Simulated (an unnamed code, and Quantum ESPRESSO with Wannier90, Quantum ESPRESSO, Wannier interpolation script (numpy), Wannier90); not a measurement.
## 1T TaS2 monolayer in the unnamed code and in Quantum ESPRESSO with Wannier90

The same cell of 1T TaS2 monolayer goes through two programs. Which numbers are robust?

Main program and level: unnamed code, and Quantum ESPRESSO with Wannier90; PBE, plane waves, spinors with spin–orbit coupling; Wannier interpolation.

## 1. The starting structure

The cell holds 3 atoms: 1 Ta and 2 S. Cell: a = 3.773 Å, b = 3.773 Å, c = 16.170 Å, α = 90.0°, β = 90.0°, γ = 120.0°. own sheet built from covalent radii, 13 A of vacuum; start for a relaxation. Vacuum lies along c.

 

## 2. Coarse relaxation

The built sheet is only a guess, so atoms and in-plane cell are relaxed first, cheaply: no spin–orbit coupling and a coarse mesh. The height of the cell is held.

Input file input.yaml:

```yaml
crystal:
  lattice:
    - [3.773, 0.0, 0.0]
    - [-1.8865, 3.267514, 0.0]
    - [0.0, 0.0, 16.17]
  atoms:
    - { symbol: Ta, position: [0.0, 0.0, 0.5] }
    - { symbol: S, position: [0.33333333, 0.66666667, 0.59813068] }
    - { symbol: S, position: [0.66666667, 0.33333333, 0.40186932] }
kpoints:
  mp_grid: { grid: [5, 5, 1] }
scf:
  occupations: { method: fermi_dirac, width: 0.05 }
  max_iter: 100
  lower_state_search: "off"
hamiltonian:
  xc: pbe
  pseudopotentials: { kind: paw, paw: { folder: soft_1 } }
relax:
  adjacent_minimum: "off"
  f_tol: 0.05
  max_steps: 40
  cell: { fix: [c, alpha, beta] }
```

Command:

```sh
$ dft run input.yaml --threads 4 --pin off --max-ram 10240MiB --backend cpu --events-out ev --progress --plain --runs-dir out
```

Numbers of over 12 decimals in the logs are rounded to 6 here.

Output:

```text
Engine: dft, x86_64-unknown-linux-gnu
Pseudopotentials: kind: paw
Pseudopotential: Ta, paw, valence charge 13, recommended cutoff 420 eV (normal), soft_1/Ta.paw
Pseudopotential: S, paw, valence charge 6, recommended cutoff 420 eV (normal), soft_1/S.paw
Functional definition: PBE
  parameter kappa = 0.804
  parameter beta = 0.066725
  exchange = pbe_x(kappa = kappa, mu = beta*pi^2/3)
[...]
F+E_penalty+E_count = -11740.51426249 eV   max|allowed force component| = 1.621e-4 eV/Å   (the final SCF, on the basis selected at the relaxed cell)
  cell:  # Å, volume = 161.5100 Å³
    - [3.396091, 0.0, 0]
    - [-1.698046, 2.941101, 0]
    - [0, 0, 16.17]
  atoms:
    - { symbol: Ta, position: [0, 0, 0.5] }
    - { symbol: S, position: [0.333333, 0.666667, 0.593884] }
    - { symbol: S, position: [0.666667, 0.333333, 0.406116] }
[key lines of the parts left out:]
SCF converged after 6 iterations
Free energy (F): -11740.514262 eV
Fermi energy:    0.535011 eV
P = ⅓ Tr σ = -0.0009 GPa (-0.009 kbar)
```

The job ended after 2.8 s (4 threads of AMD EPYC 9R14 (Zen 4), shared host; peak memory 0.49 GiB; 8.3 s of CPU time).

The steps of the relaxation:

```tsv
step	energy less that of the first step (eV)	largest force component (eV/Å)	pressure (GPa)	volume (Å³)
1	0.0000	2.3175	-7.07	199.35
2	-0.8649	0.0631	-2.96	189.74
3	-1.2166	0.4716	-0.35	171.26
4	-1.2802	0.2310	0.09	157.98
5	-1.2925	0.0170	-0.03	161.97
6	-1.2927	0.0009	0.00	161.51
7*	-1.2915	0.0002	0.00	161.51
```

Relaxation steps marked * repeat the geometry before them on a plane-wave basis chosen anew for their cell, so energy and pressure can jump there.

The run keeps the 12 symmetry operations that it works with, so distortions that break them were not tested.

```tsv
cell as run	before	after	change
a (Å)	3.773	3.396	-10.0 %
b (Å)	3.773	3.396	-10.0 %
```

The atoms that moved most (Å, along periodic axes as changes of fractional coordinates times the final cell, across vacuum about the mean position):

```tsv
atom	dx	dy	dz	length
S2	0.000	0.000	-0.069	0.069
S3	0.000	0.000	0.069	0.069
```

Final coordinates:

```xyz
3
Lattice="3.3961 0.0000 0.0000 -1.6980 2.9411 0.0000 0.0000 0.0000 16.1700" Properties=species:S:1:pos:R:3
Ta    0.0000    0.0000    8.0850
S     0.0000    1.9607    9.6031
S     1.6980    0.9804    6.5669
```

## 3. Relaxation

A finer mesh and a tighter force limit finish the relaxation; a new start also renews the basis for the changed cell.

input.yaml, the sections that differ from step 2:

```yaml
crystal:
  lattice:
    - [3.3960912265, 0.0, 0.0]
    - [-1.6980456133, 2.9411012757, 0.0]
    - [0.0, 0.0, 16.17]
  atoms:
    - { symbol: Ta, position: [0.0, 0.0, 0.5] }
    - { symbol: S, position: [0.3333333333, 0.6666666667, 0.5938843264] }
    - { symbol: S, position: [0.6666666667, 0.3333333333, 0.4061156736] }
kpoints:
  mp_grid: { grid: [8, 8, 1] }
relax:
  adjacent_minimum: "off"
  f_tol: 0.01
  max_steps: 60
  cell: { fix: [c, alpha, beta] }
# scf, hamiltonian: as in step 2
```

Output:

```text
[...]
Crystal: 3 atoms, lattice volume = 161.510 Å³
Basis set: ecut = 420 eV, 3163 PW (Γ), exchange–correlation on 48×48×240 points (8 copies of the dense FFT grid, shifted against one another)
Bands: 17, of which v1, the nominal top of the filled ones, is band 13 counted from 1 (12 counted from 0)
Symmetry: 12 space group operations
[...]
k-points: 10 of 64
[...]
0.000000      -0.000000       0.010330
  P = ⅓ Tr σ = -0.0213 GPa (-0.213 kbar)
--- Relaxed structure (3 steps of the walk, 2 accepted, 1 SCFs on fresh bases) ---
[...]
cell:  # Å, volume = 160.2226 Å³
    - [3.382529, 2.87522426360427e-11, 0]
    - [-1.691265, 2.929356, 0]
    - [0, 0, 16.17]
  atoms:
    - { symbol: Ta, position: [0, 0, 0.5] }
    - { symbol: S, position: [0.333333, 0.666667, 0.594732] }
    - { symbol: S, position: [0.666667, 0.333333, 0.405268] }
[key lines of the parts left out:]
SCF converged after 5 iterations
Free energy (F): -11740.465248 eV
Fermi energy:    0.482840 eV
```

It took 1.7 s on 4 threads; peak memory 0.47 GiB.

Step by step:

```tsv
step	energy less that of the first step (eV)	largest force component (eV/Å)	pressure (GPa)	volume (Å³)
1	0.0000	0.1206	0.02	161.51
2	-0.0001	0.1538	-0.12	158.88
3	-0.0025	0.0034	-0.02	160.22
4*	-0.0025	0.0034	-0.02	160.22
```

Relaxation steps marked * repeat the geometry before them on a plane-wave basis chosen anew for their cell, so energy and pressure can jump there. Relaxation step 2 was tried and not accepted.

Forces are held to the 12 operations that the run works with; a distortion that breaks them can't arise in this run.

```tsv
cell as run	before	after	change
a (Å)	3.396	3.383	-0.4 %
b (Å)	3.396	3.383	-0.4 %
```

The atoms that moved most (Å, along periodic axes as changes of fractional coordinates times the final cell, across vacuum about the mean position):

```tsv
atom	dx	dy	dz	length
S2	0.000	0.000	0.014	0.014
S3	0.000	0.000	-0.014	0.014
```

The relaxed structure:

```cif
data_structure
_symmetry_space_group_name_H-M 'P 1'
_symmetry_Int_Tables_number 1
_cell_length_a 3.3825
_cell_length_b 3.3825
_cell_length_c 16.1700
_cell_angle_alpha 90.000
_cell_angle_beta 90.000
_cell_angle_gamma 120.000
_cell_volume 160.22
loop_
_atom_site_label
_atom_site_type_symbol
_atom_site_fract_x
_atom_site_fract_y
_atom_site_fract_z
_atom_site_occupancy
Ta1 Ta 0.00000 0.00000 0.50000 1
S2 S 0.33333 0.66667 0.59473 1
S3 S 0.66667 0.33333 0.40527 1
```

## 4. SCF on spinors, the unnamed code

A spin Hall current needs spin–orbit coupling here, so the states are spinors from the start. The run fixes the density and the energy scale for the windows of the Wannier step. A path through the zone is solved too, as a test for the model.

Input file input.yaml:

```yaml
crystal:
  lattice:
    - [3.3825292556, 0.0, 0.0]
    - [-1.6912646278, 2.9293562644, 0.0]
    - [0.0, 0.0, 16.17]
  atoms:
    - { symbol: Ta, position: [0.0, 0.0, 0.5] }
    - { symbol: S, position: [0.3333333333, 0.6666666667, 0.5947324885] }
    - { symbol: S, position: [0.6666666667, 0.3333333333, 0.4052675115] }
kpoints:
  mp_grid: { grid: [7, 7, 1] }
  band_path:
    path:
      - [0.0, 0.0, 0.0]
      - [0.5, 0.0, 0.0]
      - [0.3333333333, 0.3333333333, 0.0]
      - [0.0, 0.0, 0.0]
    npoints: 15
scf:
  occupations: { method: fermi_dirac, width: 0.05 }
  n_extra_bands: 13
  max_iter: 120
  lower_state_search: "off"
hamiltonian:
  xc: pbe
  pseudopotentials: { kind: paw_fr, paw: { folder: soft_1 } }
magnetization:
  noncollinear: true
  spin_orbit: true
output:
  write_bands: true
  eigenvalues: true
checkpoint:
  write: ck
```

Output:

```text
[...]
non-collinear run that drives no moment, with spin-orbit: no starting moment large enough to seed its density (crystal.atoms[].spin), no starting occupations that ask for one, no magnetisation constraint and no magnetic field, so the semilocal B_xc is pinned to zero
Crystal: 3 atoms, lattice volume = 160.223 Å³
Basis set: ecut = 420 eV, 3163 PW (Γ)
[...]
k-point 0: bands = [... 21 lower, -0.3328, -0.2010, -0.2010, 0.5596, 0.5596, 0.6471, 0.6471, 1.0711, ... 9 higher]
  k-point 1: bands = [... 21 lower, -1.5652, -1.0239, -1.0239, 0.5224, 0.5224, 1.4329, 1.4329, 1.6758, ... 9 higher]
  k-point 2: bands = [... 21 lower, -1.7700, -1.4989, -1.4989, -0.1141, -0.1141, 2.1990, 2.1990, 2.4523, ... 9 higher]
  k-point 7: bands = [... 21 lower, -3.0912, -2.5856, -2.5856, 1.5254, 1.5254, 1.8268, 1.8268, 2.8960, ... 9 higher]
[key lines of the parts left out:]
SCF converged after 8 iterations
Magnetization: |M| = 0.0000 μB,  M = (+0.0000, +0.0000, +0.0000) μB
Free energy (F): -11763.018652 eV
Fermi energy:    0.538943 eV
```

Run time: 6.5 s. Hardware: 4 threads; peak memory 0.76 GiB; 24 s of CPU time.

This step gave:

```yaml
fermi_energy: 0.5389 eV
```

The run, held to time reversal, converged; its Fermi energy lies at 0.54 eV on this program's zero.

## 5. Topological invariants

The run restarts from the converged density, follows the filled states over planes of the zone, and reads parities where the symmetry of the state allows it.

input.yaml, the sections that differ from step 4:

```yaml
kpoints:
  mp_grid: { grid: [7, 7, 1] }
checkpoint:
  read: ck
output:
  topological_invariants: true
# crystal, scf, hamiltonian, magnetization: as in step 4
```

Output:

```text
[...]
Crystal: 3 atoms, lattice volume = 160.223 Å³
Basis set: ecut = 420 eV, 3163 PW (Γ)
Bands: 38, of which v1, the nominal top of the filled ones, is band 25 counted from 1 (24 counted from 0)
Symmetry: 12 space group operations + 12 with time reversal
[...]
k-points: 8 of 49
[...]
smallest gap kept 0 eV, known to 1.6e-4 eV, at k = (0.4286, 0.4286, 0.0000) in reciprocal vectors, cells: 16
  smallest direct gap kept (no minimum is searched for): 0 eV, known to 1.6e-4 eV, at k = (0.0000, 0.0000, 0.0000) in reciprocal vectors
  plane       ν
  k3 = 0      –   in a cell that reaches it, or an image of one, bands 25 and 26 touch: smallest gap kept 0 eV, known to 1.6e-4 eV, at k = (0.0000, 0.0000, 0.0000) in reciprocal vectors
[key lines of the parts left out:]
Converged-ψ floor refinement (derivative, response, wavefunction or occupation consumer): ⟨swp⟩=8.0  Hψ=1513  notcnv=0
SCF converged after 3 iterations
Magnetization: |M| = 0.0000 μB,  M = (+0.0000, +0.0000, +0.0000) μB
Free energy (F): -11763.018652 eV
Fermi energy:    0.538852 eV
```

Run time: 1.8 s. Hardware: 4 threads; peak memory 0.75 GiB; 5.7 s of CPU time.

Planes of the zone:

```tsv
normal	place	result
b3	centre	bands touch or are unresolved
```

With an odd number of electrons, Kramers partners tie the last filled band to the next, so the system conducts and no index is defined.

## 6. Wannier functions

Hall sums need up to millions of k-points, far too many to solve directly. Wannier functions carry the Hamiltonian from a coarse mesh to any point. States in the frozen window are kept exactly on the mesh, and the wide outer window gives the s and p orbitals states to project on.

Trial orbitals: Ta 6s, Ta 5d, S 3s and S 3p (28 spinor functions). The windows are counted from the Fermi energy of the run before: outer to 11.6 eV above it, frozen to 3.0 eV.

input.yaml, as its differences from that of step 5:

```diff
@@ -25,2 +25,10 @@
 output:
-  topological_invariants: true
+  wannier:
+    kmesh: [5, 5, 1]
+    projections:
+      - { species: Ta, l: s, shell: 6 }
+      - { species: Ta, l: d, shell: 5 }
+      - { species: S, l: s, shell: 3 }
+      - { species: S, l: p, shell: 3 }
+    seedname: w
+    disentanglement: { window: [-14.27, 12.1], frozen_window: [-14.27, 3.54] }
```

Output:

```text
[...]
Crystal: 3 atoms, lattice volume = 160.223 Å³
Basis set: ecut = 420 eV, 3163 PW (Γ)
Bands: 38, of which v1, the nominal top of the filled ones, is band 25 counted from 1 (24 counted from 0)
Symmetry: 12 space group operations + 12 with time reversal
[...]
k-points: 8 of 49
Projection manifold: j_resolved (fully-relativistic pseudo-atomic orbitals)
[...]
k-point 0: bands = [... 21 lower, -0.3329, -0.2011, -0.2011, 0.5595, 0.5595, 0.6471, 0.6471, 1.0710, ... 9 higher]
  k-point 1: bands = [... 21 lower, -1.5653, -1.0240, -1.0240, 0.5223, 0.5223, 1.4328, 1.4328, 1.6757, ... 9 higher]
  k-point 2: bands = [... 21 lower, -1.7701, -1.4990, -1.4990, -0.1142, -0.1142, 2.1989, 2.1989, 2.4522, ... 9 higher]
  k-point 7: bands = [... 21 lower, -3.0913, -2.5857, -2.5857, 1.5253, 1.5253, 1.8267, 1.8267, 2.8959, ... 9 higher]
[key lines of the parts left out:]
SCF converged after 3 iterations
Magnetization: |M| = 0.0000 μB,  M = (+0.0000, +0.0000, +0.0000) μB
Free energy (F): -11763.018652 eV
Fermi energy:    0.538852 eV
```

It took 6.7 s on 4 threads; peak memory 0.75 GiB; 24 s of CPU time.

The run warns that some states missed the solver's threshold; the test on the path below shows whether that reached the model.

The run wrote the overlaps, projections and energies for the next step.

## 7. Sums over the zone

The spin Berry curvature peaks sharply where spin–orbit coupling splits states near the Fermi energy, so the sum is repeated on finer meshes, and a temperature smooths the occupation step.

A script picks the subspace from the projections, lowers the spread by a short descent, and takes spin and orbital operators from the orthonormalised projections. Pairs of states closer than 0.02 eV are damped in the spin and orbital sums (the key broadening serves the optics alone). Meshes are rounded to multiples of the Wannier mesh, and the results are averaged over the point group, which imposes its zeros and equalities. The tops of the windows are set anew from the energies on the Wannier mesh. The cell holds 16.2 Å along the normal, vacuum included. Logs give S/cm of that cell; tables and results give the sheet's conductance, and components with a current or field along the normal have no meaning.

Input file berry.in:

```
seed = w
model = projections
fermi_energy = 0.53894
temperature = 100
threads = 4
electrons = 17
meshes = 55 55 1  120 120 1  180 180 1
reduce_mesh = true
outer_window = -14.27 11.59
frozen_window = -14.27 3.54
subspace_iterations = 15
spread_steps = 150
start = atomic
broadening = 0.1
bands_file = bands.tsv
path = 0 0 0  0.5 0 -0  0.33333333 0.33333333 -0  0 0 0
check_window = 1.5
```

Command:

```sh
$ python berry.py berry.in
```

Output:

```text
Wannier interpolation of Berry-phase quantities

 bands 58, functions 28, k-points 25 (5 5 1), neighbours 8
 states in the outer window: 44 to 48; frozen: 22 to 22
 subspace: Omega_I = 38.8856 A^2 after 15 iterations; least singular value of the projections 3.40e-01; spread descent 150 steps; share on the trial orbitals 0.9869
 total spread 45.3975 A^2
   n      centre (A)                     spread (A^2)
   1    0.0000    0.0000    8.0850     2.4599
   2    0.0000    0.0000    8.0850     2.4598
   3    0.0000    0.0000    8.0850     2.9184
   4    0.0000    0.0000    8.0850     2.9185
   5    0.0000    0.0000    8.0850     1.6691
   6    0.0000    0.0000    8.0850     1.6691
[...]
sums are averaged over 24 operations of the point group (12 with time reversal)
 Fermi level of the model for 17 electrons at 100 K: 0.5373 eV (-2 meV from the typed one)

 bands on the path within 1.5 eV of the Fermi level: miss against the run's own, r.m.s. 29.0 meV, largest 109 meV (376 levels)
 model ready after 2 s

 anomalous Hall conductivity at the Fermi level (S/cm)
   mesh            T = 0: yz          zx          xy    |  T: yz          zx          xy       seconds   points summed
   55   55    1          0.0         0.0         0.0  |         0.0         0.0         0.0       0.8      3025
  120  120    1          0.0         0.0         0.0  |         0.0         0.0         0.0       0.5      1525
  180  180    1          0.0         0.0         0.0  |         0.0         0.0         0.0       0.9      3175
 mesh 55 55 1: spin Hall z:xy x:yz y:zx     -23.9     -12.9     -12.8; orbital      -5.6      91.1      26.9; Nernst   0.000   0.000   0.000
 mesh 120 120 1: spin Hall z:xy x:yz y:zx     -23.7     -13.0     -12.8; orbital      -6.5      91.6      27.2; Nernst   0.000   0.000   0.000
 mesh 180 180 1: spin Hall z:xy x:yz y:zx     -23.9     -12.9     -12.8; orbital      -6.5      91.5      27.2; Nernst   0.000   0.000   0.000
 largest part removed by the averaging on the shifted mesh 55 55 1 (noise of model and mesh): ahc 0, shc 2, ohc 7

 at the Fermi level, T = 100 K: states below 17.001, density of states 1.478 /eV a cell
[...]
plasma energies xx yy zz (eV):    3.367    3.367    0.000
[...]
spin Hall conductivity ((hbar/e) S/cm); rows current, columns field
   x         0.5        0.0        0.0
             0.0       -0.5      -12.9
             0.0       12.8        0.0
   y         0.0       -0.5       12.9
            -0.5        0.0        0.0
           -12.8        0.0        0.0
   z         0.0      -23.9        0.0
            23.9        0.0        0.0
             0.0        0.0        0.0
 orbital (atom-centred) Hall conductivity ((hbar/e) S/cm); rows current, columns field
   x      -127.7        0.0        0.0
             0.0      127.7       91.5
             0.0      -27.2        0.0
   y         0.0      127.7      -91.5
           127.7        0.0        0.0
            27.2        0.0        0.0
   z         0.0       -6.5        0.0
             6.5        0.0        0.0
             0.0        0.0        0.0
[...]
done after 5 s
```

The job ended after 5 s (4 threads; peak memory 0.12 GiB; 12 s of CPU time).

The model follows the run's bands within 1.5 eV of the Fermi energy to 29 meV r.m.s. and 109 meV at worst, inside the 50 and 400 meV that were set as limits.

On the meshes from coarse to fine the spin Hall component z:xy at 100 K reads -0.100, -0.099 and -0.100 (hbar/e) e²/h. The value is small, and the last step changes it by about 8.3e-4.

T = 100 K, mesh [180, 180, 1]. Table of spin Hall conductivity, z:xy by shift of the Fermi energy, zero at the neutral filling:

```tsv
shift of the Fermi energy (eV)	spin Hall conductivity, z:xy ((hbar/e) e²/h)
-1.50	0.112
-1.40	0.13
-1.35	0.143
-1.25	0.174
-1.20	0.195
-1.10	0.246
-1.00	0.267
-0.95	0.255
-0.85	0.066
-0.75	-0.066
-0.70	-0.066
-0.60	-0.072
-0.55	-0.074
-0.45	-0.077
-0.35	-0.08
-0.30	-0.081
-0.20	-0.083
-0.10	-0.089
-0.05	-0.093
0.00	-0.1
0.05	-0.145
0.10	-0.223
0.20	-0.124
0.30	-0.162
0.35	-0.176
0.45	-0.179
0.55	-0.18
0.60	-0.209
0.70	-0.243
0.75	-0.249
0.85	-0.191
0.95	-0.188
1.00	-0.205
1.10	-0.245
1.20	-0.263
1.25	-0.261
1.35	-0.152
1.40	-0.079
1.50	-0.073
```

## 8. Self-consistent run, Quantum ESPRESSO

The second program starts from the same cell.

Input file scf.in:

```
&control
  calculation = 'scf', prefix = 'w', outdir = './tmp', pseudo_dir = './pseudo'
/
&system
  ibrav = 0, nat = 3, ntyp = 2
  ecutwfc = 39
  occupations = 'smearing', smearing = 'fd', degauss = 0.003675
  nbnd = 39
  noncolin = .true., lspinorb = .true.
/
&electrons
  conv_thr = 1e-09, mixing_beta = 0.1, mixing_mode = 'plain', electron_maxstep = 100
/
CELL_PARAMETERS angstrom
 3.38252926 0.00000000 0.00000000
 -1.69126463 2.92935626 -0.00000000
 0.00000000 -0.00000000 16.17000000
ATOMIC_SPECIES
 Ta 1.0 Ta.upf
 S 1.0 S.upf
ATOMIC_POSITIONS crystal
 Ta -0.00000000 -0.00000000 0.50000000
 S 0.33333333 0.66666667 0.59473249
 S 0.66666667 0.33333333 0.40526751
K_POINTS automatic
 7 7 1 0 0 0
```

Command:

```sh
$ OMP_NUM_THREADS=1 mpirun -n 4 pw.x -nk 4 -in scf.in > scf.out
```

Output:

```text
[excerpt: banner, timings and solver notes left out]
Program PWSCF v.7.5 starts
     bravais-lattice index     =            0
     lattice parameter (alat)  =       6.3921  a.u.
     unit-cell volume          =    1081.2357 (a.u.)^3
     number of atoms/cell      =            3
     number of atomic types    =            2
     number of electrons       =        25.00
     number of Kohn-Sham states=           39
[...]
Called by electrons:
     Called by c_bands:
     Called by *egterg:
     Called by h_psi:
     General routines
     Parallel routines
=------------------------------------------------------------------------------=
   JOB DONE.
=------------------------------------------------------------------------------=
=------------------------------------------------------------------------------=
   JOB DONE.
=------------------------------------------------------------------------------=
[key lines of the parts left out:]
!    total energy              =    -174.82633035 Ry
the Fermi energy is     0.5414 ev
convergence has been achieved in  16 iterations
```

This step gave:

| Item | Value |
| --- | --- |
| Fermi energy | 0.5414 eV |

The run, held to time reversal, converged; its Fermi energy lies at 0.54 eV on this program's zero.

[end of part 1 of 2]

[Logs and program files are shortened in this print: banners, set-up blocks, solver, clock and traceback lines can be left out without a mark of their own.]

[Logs are printed without paths, hosts, clocks, repeated set-up lines and the standing remarks that a program may print on its own settings, such as how far it seeks lower states.]

[Hosts, paths, dates, database ids (printed as entryN), source tags and the programs' standing remarks are cut or masked in the printed files.]

[Where a cell is said to come from a database of computed structures, the database is the Materials Project.]

[Lattice constants of own cells that a recipe calls measured were typed without a cited source.]
